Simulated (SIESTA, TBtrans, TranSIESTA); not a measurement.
# Green-function transport: 1 layer of Ag in Nb(110), on the host's in-plane sites, first of a series, part 3 of 4

Aim: the trend of the conductance over a series that starts from 1 layer of Ag in Nb(110), on the host's in-plane sites. The current runs along the third cell vector; the first and last atoms are layers of the leads.

SIESTA 5.4.2, TranSIESTA 5.4.2 and TBtrans 5.4.2; PBE, numerical atomic orbitals (DZP), PseudoDojo norm-conserving files converted to PSML; Green functions with half-infinite leads (the session's first sound run).

So far, transmission at the Fermi level: step 4 (T(E) at 0 V, 14 atoms, case layers 1) 0.568; step 6 (2 layers of Ag in Nb(110), on the host's in-plane sites, case …) 0.548; step 8 (16 atoms, case layers 3) 0.457.

## Step 9: Self-consistent junction, 0 V, 16 atoms, case layers 4

This step: PBE, numerical atomic orbitals (DZP), PseudoDojo norm-conserving files converted to PSML; open system by non-equilibrium Green functions (TranSIESTA 5.4.2).

System of this step: 4 layers of Ag in Nb(110), on the host's in-plane sites. The cell holds 16 atoms: 12 Nb and 4 Ag. Its edges and angles: a = 3.320 Å, b = 2.875 Å, c = 37.341 Å, α = 90.0°, β = 90.0°, γ = 54.7°. Regions: left electrode layer, 4 atoms (4 Nb); scattering region, 8 atoms (4 Nb and 4 Ag); right electrode layer, 4 atoms (4 Nb). The structure's axis is c.

Changed here: layers 4.

DEV.fdf

```
SystemLabel DEV
NumberOfAtoms 16
NumberOfSpecies 2
%block ChemicalSpeciesLabel
  1 41 Nb
  2 47 Ag
%endblock ChemicalSpeciesLabel
LatticeConstant 1.0 Ang
%block LatticeVectors
  3.320000 0.000000 0.000000
  1.660000 2.347595 0.000000
  0.000000 0.000000 37.341425
%endblock LatticeVectors
AtomicCoordinatesFormat Ang
%block AtomicCoordinatesAndAtomicSpecies
  0.000000 0.000000 1.173797 1
  1.660000 0.000000 3.521392 1
  0.000000 0.000000 5.868986 1
  1.660000 0.000000 8.216581 1
  0.000000 0.000000 10.564175 1
  1.660000 0.000000 12.911770 1
  0.000000 0.000000 15.231853 2
  1.660000 0.000000 17.524426 2
  0.000000 0.000000 19.816999 2
  1.660000 0.000000 22.109572 2
  0.000000 0.000000 24.429655 1
  1.660000 0.000000 26.777250 1
  0.000000 0.000000 29.124844 1
  1.660000 0.000000 31.472439 1
  0.000000 0.000000 33.820033 1
  1.660000 0.000000 36.167628 1
%endblock AtomicCoordinatesAndAtomicSpecies
XC.Functional GGA
XC.Authors PBE
PAO.BasisSize DZP
PAO.EnergyShift 0.01 Ry
PAO.SplitNorm 0.15
Mesh.Cutoff 300 Ry
ElectronicTemperature 300 K
Spin non-polarized
MaxSCFIterations 200
SCF.MustConverge true
SCF.DM.Tolerance 0.002
SCF.H.Tolerance 0.03 eV
TS.SCF.DM.Tolerance 0.0001
TS.SCF.H.Tolerance 2.205e-04 Ry
SCF.Mixer.Method Pulay
SCF.Mixer.Weight 0.05
SCF.Mixer.History 10
WriteMullikenPop 1
%block kgrid.MonkhorstPack
  8 0 0 0.0
  0 10 0 0.0
  0 0 2 0.0
%endblock kgrid.MonkhorstPack
%block TS.Elecs
  Left
  Right
%endblock TS.Elecs
%block TS.Elec.Left
  HS ELEC.TSHS
  DM-init bulk
  chemical-potential Left
  semi-inf-direction -A3
  electrode-position 1
  bulk true
  Eta 0.0001 eV
  Out-of-core true
  tbt.Out-of-core false
%endblock TS.Elec.Left
%block TS.Elec.Right
  HS ELEC.TSHS
  DM-init bulk
  chemical-potential Right
  semi-inf-direction +A3
  electrode-position end -1
  bulk true
  Eta 0.0001 eV
  Out-of-core true
  tbt.Out-of-core false
%endblock TS.Elec.Right
%block TS.ChemPots
  Left
  Right
%endblock TS.ChemPots
%block TS.ChemPot.Left
  mu V/2
  contour.eq
    begin
      C-Left
      T-Left
    end
%endblock TS.ChemPot.Left
%block TS.Contour.C-Left
  part circle
  from -110.0 eV + V/2 to -10 kT + V/2
  points 40
  method g-legendre
%endblock TS.Contour.C-Left
%block TS.Contour.T-Left
  part tail
  from prev to inf
  points 10
  method g-fermi
%endblock TS.Contour.T-Left
%block TS.ChemPot.Right
  mu -V/2
  contour.eq
    begin
      C-Right
      T-Right
    end
%endblock TS.ChemPot.Right
%block TS.Contour.C-Right
  part circle
  from -110.0 eV - V/2 to -10 kT - V/2
  points 40
  method g-legendre
%endblock TS.Contour.C-Right
%block TS.Contour.T-Right
  part tail
  from prev to inf
  points 10
  method g-fermi
%endblock TS.Contour.T-Right
TS.Elecs.Neglect.Principal true
TS.Contours.Eq.Pole 2.5 eV
%block TS.Contours.nEq
  neq
%endblock TS.Contours.nEq
%block TS.Contour.nEq.neq
  part line
  from -|V|/2 - 5 kT to |V|/2 + 5 kT
  delta 0.02 eV
  method mid-rule
%endblock TS.Contour.nEq.neq
Diag.ParallelOverK true
SaveElectrostaticPotential true
DM.UseSaveDM true
SolutionMethod transiesta
TS.Voltage 0 eV
TS.SCF.dQ.Converge false
TS.Contours.nEq.Eta 0.005 eV
```

On the command line:

```bash
> OMP_NUM_THREADS=1 mpirun -n 8 siesta DEV.fdf > s3.scf0.out
```

Output:

```text
[...]
initatomlists: Number of atoms, orbitals, and projectors:     16   304   288
siesta: k-grid: Number of k-points = 93
ts: Voltage                                         =    0.0000 Volts
Attempting to read DM, EDM from TSDE file... Failed...
Attempting to read DM from file... Failed...
InitMesh: MESH = 30 x 30 x 400 = 360000
[...]
iscf     Eharris(eV)        E_KS(eV)     FreeEng(eV)     dDmax    Ef(eV) dHmax(eV)
[...]
ts-scf:   21   -42793.942080   -42793.949378   -42793.949378  0.000074 -5.257813  0.003121
[...]
ts-scf:   23   -42793.941590   -42793.944917   -42793.944917  0.000042 -5.257813  0.005679
ts-q:   127.019    51.019     0.981    51.019     0.981  0.163E-03
ts-scf:   24   -42793.950990   -42793.947851   -42793.947851  0.000035 -5.257813  0.001892
[...]
SCF Convergence by DM+H criterion
max |DM_out - DM_in|         :     0.0000353574
max |H_out - H_in|      (eV) :     0.0018920685
     Q(TS) - Q(dev)          :     0.0001626174
SCF cycle converged after 24 iterations
Total charge                  [Q]  :    232.00016
Excess charge                [dQ]  :  1.62617E-04
siesta:         Total =  -37197.834100
siesta:         Fermi =      -5.257813
Job completed
```

It took 3.2 min on 8 MPI ranks of Arm Neoverse V2, shared host; peak memory 1.9 GiB.

The open region is not held to a fixed charge; it ends 1.6e-4 electron over neutrality, which is small.

## Step 10: Transmission at zero bias, 16 atoms, case layers 4

This step: PBE, numerical atomic orbitals (DZP), PseudoDojo norm-conserving files converted to PSML; open system by non-equilibrium Green functions (TBtrans 5.4.2).

TBT.fdf

```
TS.Voltage 0 eV
%block TBT.k
  16 0 0 0.0
  0 18 0 0.0
  0 0 1 0.0
%endblock TBT.k
%block TBT.Contour.line
  from -1.02 eV to 1.02 eV
  delta 0.04 eV
  method mid-rule
%endblock TBT.Contour.line
TBT.T.Bulk true
TBT.DOS.Gf true
TBT.T.Eig 0
TBT.Elecs.Eta 0.0001 eV
%include DEV.fdf
```

On the command line:

```bash
> OMP_NUM_THREADS=1 mpirun -n 8 tbtrans TBT.fdf > s3.tbt0.out
```

Output:

```text
[set-up: chosen lines alone; mixer, timer, moment and ruler lines and repeats of a warning are left out throughout]
                           *  WELCOME TO TBtrans  *
reinit: Reading from file TBT.fdf
reinit: System Label: DEV
tbt: Number of transport k-points = 146
tbt: Electronic temperature (reference)             =  300.0000 K
tbt: No applied bias
tbt:           >> Electrodes <<
tbt: >> Left
tbt:   Chemical shift                               =    0.000000 eV
tbt:   Electronic temperature                       =  300.000000 K
[...]
tbt:   Electronic temperature                       =  300.000000 K
tbt:   Electrode self-energy imaginary Eta          =  0.1000E-03 eV
ts:              >> TBtrans contour <<
 Left principal cell is perfect!
 Right principal cell is perfect!
Region (8): [A]-device
  [ 5 -- 12 ]
  [ 1 -- 4 ]
  [ 5 -- 7 ]
  [ 13 -- 16 ]
  [ 10 -- 12 ]
Region (3): [TRI] device region
tbt: [memory] sum of electrode and sparse: 8.672 MB
tbt: Estimated file size of DEV.TBT.nc: 8.730 MB
[...]
Currents (ensure entire Fermi function window):
Left -> Right, V [V] / I [A]:  0.00000     V /  0.00000     A
Left -> Right, V [V] / P [W]:  0.00000     V /  0.00000     W
```

It took 60 s on 8 MPI ranks; peak memory 0.37 GiB.

One spin. Transmission against energy, zero at the Fermi level:

energy (eV), transmission and a bar from the least value:
```
   -1.000      0.294 ###########
   -0.960      0.303 ############
   -0.920      0.291 ###########
   -0.800      0.249 ####
   -0.720      0.220 
   -0.600      0.226 #
   -0.520      0.235 ##
   -0.440      0.270 #######
   -0.320      0.352 ####################
   -0.240      0.392 ##########################
   -0.160      0.413 #############################
   -0.080      0.422 ##############################
   -0.040      0.415 #############################
    0.000      0.407 ############################
    0.040      0.410 ############################
    0.160      0.384 ########################
    0.240      0.374 #######################
    0.320      0.357 ####################
    0.440      0.321 ###############
    0.520      0.302 ############
    0.600      0.286 ##########
    0.680      0.293 ###########
    0.720      0.282 #########
    0.800      0.257 #####
    0.920      0.232 ##
    1.000      0.222
```

The conductance is 0.411 G0, 28 % under that of the case layers 1. Per area that is a resistance of 0.00245 Ω µm², or 1.92 fΩ m² once the contact resistance of the lead's 1.896 channels (thermal mean) is taken off.

## Step 11: Self-consistent junction, 0 V, 18 atoms, case layers 5

This step: PBE, numerical atomic orbitals (DZP), PseudoDojo norm-conserving files converted to PSML; open system by non-equilibrium Green functions (TranSIESTA 5.4.2).

System of this step: 5 layers of Ag in Nb(110), on the host's in-plane sites. The cell holds 18 atoms: 13 Nb and 5 Ag. Its edges and angles: a = 3.320 Å, b = 2.875 Å, c = 41.982 Å, α = 90.0°, β = 90.0°, γ = 54.7°. Regions: left electrode layer, 4 atoms (4 Nb); scattering region, 10 atoms (5 Nb and 5 Ag); right electrode layer, 4 atoms (4 Nb). The structure's axis is c.

Changed here: layers 5.

Edit DEV.fdf of step 9 so:

```diff
@@ -1,3 +1,3 @@
 SystemLabel DEV
-NumberOfAtoms 16
+NumberOfAtoms 18
 NumberOfSpecies 2
@@ -11,3 +11,3 @@
   1.660000 2.347595 0.000000
-  0.000000 0.000000 37.341425
+  0.000000 0.000000 41.981593
 %endblock LatticeVectors
@@ -25,8 +25,10 @@
   1.660000 0.000000 22.109572 2
-  0.000000 0.000000 24.429655 1
-  1.660000 0.000000 26.777250 1
-  0.000000 0.000000 29.124844 1
-  1.660000 0.000000 31.472439 1
-  0.000000 0.000000 33.820033 1
-  1.660000 0.000000 36.167628 1
+  0.000000 0.000000 24.402145 2
+  1.660000 0.000000 26.722228 1
+  0.000000 0.000000 29.069823 1
+  1.660000 0.000000 31.417417 1
+  0.000000 0.000000 33.765012 1
+  1.660000 0.000000 36.112606 1
+  0.000000 0.000000 38.460201 1
+  1.660000 0.000000 40.807795 1
 %endblock AtomicCoordinatesAndAtomicSpecies
```

On the command line:

```bash
> OMP_NUM_THREADS=1 mpirun -n 8 siesta DEV.fdf > s4.scf0.out
```

Output:

```text
[...]
initatomlists: Number of atoms, orbitals, and projectors:     18   342   324
siesta: k-grid: Number of k-points = 93
ts: Voltage                                         =    0.0000 Volts
Attempting to read DM, EDM from TSDE file... Failed...
Attempting to read DM from file... Failed...
InitMesh: MESH = 30 x 30 x 450 = 405000
[...]
iscf     Eharris(eV)        E_KS(eV)     FreeEng(eV)     dDmax    Ef(eV) dHmax(eV)
[...]
ts-scf:   51   -48705.270367   -48705.260946   -48705.260946  0.000350 -5.268561  0.020709
[...]
ts-scf:   53   -48705.236873   -48705.240445   -48705.240445  0.000088 -5.268561  0.003843
ts-q:   159.021    51.019     0.981    51.019     0.979 -0.498E-03
ts-scf:   54   -48705.241102   -48705.240763   -48705.240763  0.000064 -5.268561  0.002820
[...]
SCF Convergence by DM+H criterion
max |DM_out - DM_in|         :     0.0000641121
max |H_out - H_in|      (eV) :     0.0028196152
     Q(TS) - Q(dev)          :    -0.0004976491
SCF cycle converged after 54 iterations
Total charge                  [Q]  :    263.99950
Excess charge                [dQ]  : -4.97649E-04
siesta:         Total =  -43109.127013
siesta:         Fermi =      -5.268561
Job completed
```

Wall time 5.8 min (8 MPI ranks); peak memory 1.9 GiB.

The open region is not held to a fixed charge; it ends 5.0e-4 electron under neutrality, which is small.

## Step 12: T(E) at 0 V, 18 atoms, case layers 5

This step: PBE, numerical atomic orbitals (DZP), PseudoDojo norm-conserving files converted to PSML; open system by non-equilibrium Green functions (TBtrans 5.4.2).

TBT.fdf is that of step 10.

On the command line:

```bash
> OMP_NUM_THREADS=1 mpirun -n 8 tbtrans TBT.fdf > s4.tbt0.out
```

Output:

```text
[set-up: chosen lines alone; mixer, timer, moment and ruler lines and repeats of a warning are left out throughout]
                           *  WELCOME TO TBtrans  *
reinit: Reading from file TBT.fdf
reinit: System Label: DEV
tbt: Number of transport k-points = 146
tbt: Electronic temperature (reference)             =  300.0000 K
tbt: No applied bias
tbt:           >> Electrodes <<
tbt: >> Left
tbt:   Chemical shift                               =    0.000000 eV
tbt:   Electronic temperature                       =  300.000000 K
[...]
tbt:   Electronic temperature                       =  300.000000 K
tbt:   Electrode self-energy imaginary Eta          =  0.1000E-03 eV
ts:              >> TBtrans contour <<
 Left principal cell is perfect!
 Right principal cell is perfect!
Region (10): [A]-device
  [ 5 -- 14 ]
  [ 1 -- 4 ]
  [ 5 -- 7 ]
  [ 15 -- 18 ]
  [ 12 -- 14 ]
Region (4): [TRI] device region
tbt: [memory] sum of electrode and sparse: 9.345 MB
tbt: Estimated file size of DEV.TBT.nc: 9.810 MB
[...]
Currents (ensure entire Fermi function window):
Left -> Right, V [V] / I [A]:  0.00000     V /  0.00000     A
Left -> Right, V [V] / P [W]:  0.00000     V /  0.00000     W
```

Elapsed: 61 s, on 8 MPI ranks; peak memory 0.38 GiB.

One spin. Table of transmission by energy, zero at the Fermi level:

```csv
energy (eV),transmission
-1.000,0.195
-0.920,0.209
-0.880,0.219
-0.800,0.207
-0.720,0.185
-0.640,0.230
-0.600,0.244
-0.520,0.261
-0.440,0.298
-0.360,0.309
-0.320,0.366
-0.240,0.399
-0.160,0.419
-0.120,0.422
-0.080,0.430
-0.040,0.419
0.000,0.414
0.040,0.413
0.120,0.405
0.160,0.396
0.240,0.375
0.320,0.376
0.360,0.367
0.440,0.361
0.520,0.337
0.600,0.286
0.640,0.265
0.720,0.246
0.800,0.243
0.880,0.220
0.920,0.226
1.000,0.227
```

The conductance is 0.416 G0, 27 % under that of the case layers 1. Per area that is a resistance of 0.00242 Ω µm², or 1.89 fΩ m² once the contact resistance of the lead's 1.896 channels (thermal mean) is taken off.

## Step 13: Self-consistent junction, 0 V, 18 atoms, case layers 6

This step: PBE, numerical atomic orbitals (DZP), PseudoDojo norm-conserving files converted to PSML; open system by non-equilibrium Green functions (TranSIESTA 5.4.2).

System of this step: 6 layers of Ag in Nb(110), on the host's in-plane sites. The cell holds 18 atoms: 12 Nb and 6 Ag. Its edges and angles: a = 3.320 Å, b = 2.875 Å, c = 41.927 Å, α = 90.0°, β = 90.0°, γ = 54.7°. Regions: left electrode layer, 4 atoms (4 Nb); scattering region, 10 atoms (4 Nb and 6 Ag); right electrode layer, 4 atoms (4 Nb). The structure's axis is c.

Changed here: layers 6.

Edit DEV.fdf of step 11 so:

```diff
@@ -11,3 +11,3 @@
   1.660000 2.347595 0.000000
-  0.000000 0.000000 41.981593
+  0.000000 0.000000 41.926571
 %endblock LatticeVectors
@@ -26,9 +26,9 @@
   0.000000 0.000000 24.402145 2
-  1.660000 0.000000 26.722228 1
-  0.000000 0.000000 29.069823 1
-  1.660000 0.000000 31.417417 1
-  0.000000 0.000000 33.765012 1
-  1.660000 0.000000 36.112606 1
-  0.000000 0.000000 38.460201 1
-  1.660000 0.000000 40.807795 1
+  1.660000 0.000000 26.694717 2
+  0.000000 0.000000 29.014801 1
+  1.660000 0.000000 31.362395 1
+  0.000000 0.000000 33.709990 1
+  1.660000 0.000000 36.057584 1
+  0.000000 0.000000 38.405179 1
+  1.660000 0.000000 40.752774 1
 %endblock AtomicCoordinatesAndAtomicSpecies
```

On the command line:

```bash
> OMP_NUM_THREADS=1 mpirun -n 8 siesta DEV.fdf > s5.scf0.out
```

Output:

```text
[...]
initatomlists: Number of atoms, orbitals, and projectors:     18   342   324
siesta: k-grid: Number of k-points = 93
ts: Voltage                                         =    0.0000 Volts
Attempting to read DM, EDM from TSDE file... Failed...
Attempting to read DM from file... Failed...
InitMesh: MESH = 30 x 30 x 450 = 405000
[...]
iscf     Eharris(eV)        E_KS(eV)     FreeEng(eV)     dDmax    Ef(eV) dHmax(eV)
[...]
ts-scf:   37   -51228.220231   -51228.214899   -51228.214899  0.000068 -5.262619  0.006511
[...]
ts-scf:   39   -51228.226504   -51228.218254   -51228.218254  0.000112 -5.262619  0.005321
ts-q:   165.019    51.019     0.981    51.019     0.981  0.263E-04
ts-scf:   40   -51228.208089   -51228.213246   -51228.213246  0.000087 -5.262619  0.002666
[...]
SCF Convergence by DM+H criterion
max |DM_out - DM_in|         :     0.0000871756
max |H_out - H_in|      (eV) :     0.0026659858
     Q(TS) - Q(dev)          :     0.0000263417
SCF cycle converged after 40 iterations
Total charge                  [Q]  :    270.00003
Excess charge                [dQ]  :  2.63417E-05
siesta:         Total =  -45632.099496
siesta:         Fermi =      -5.262619
Job completed
```

Wall time 4.7 min (8 MPI ranks); peak memory 1.9 GiB.

The open region is not held to a fixed charge; it ends 2.6e-5 electron over neutrality, which is small.

(Continued in part 4 of 4.)

[Logs are printed without paths, hosts, clocks, repeated set-up lines and the standing remarks that a program may print on its own settings, such as how far it seeks lower states.]

[Hosts, paths, dates, database ids (printed as entryN), source tags and the programs' standing remarks are cut or masked in the printed files.]

[The hand estimate by Mott's formula is printed only where it lies within 25 % of the full integral.]
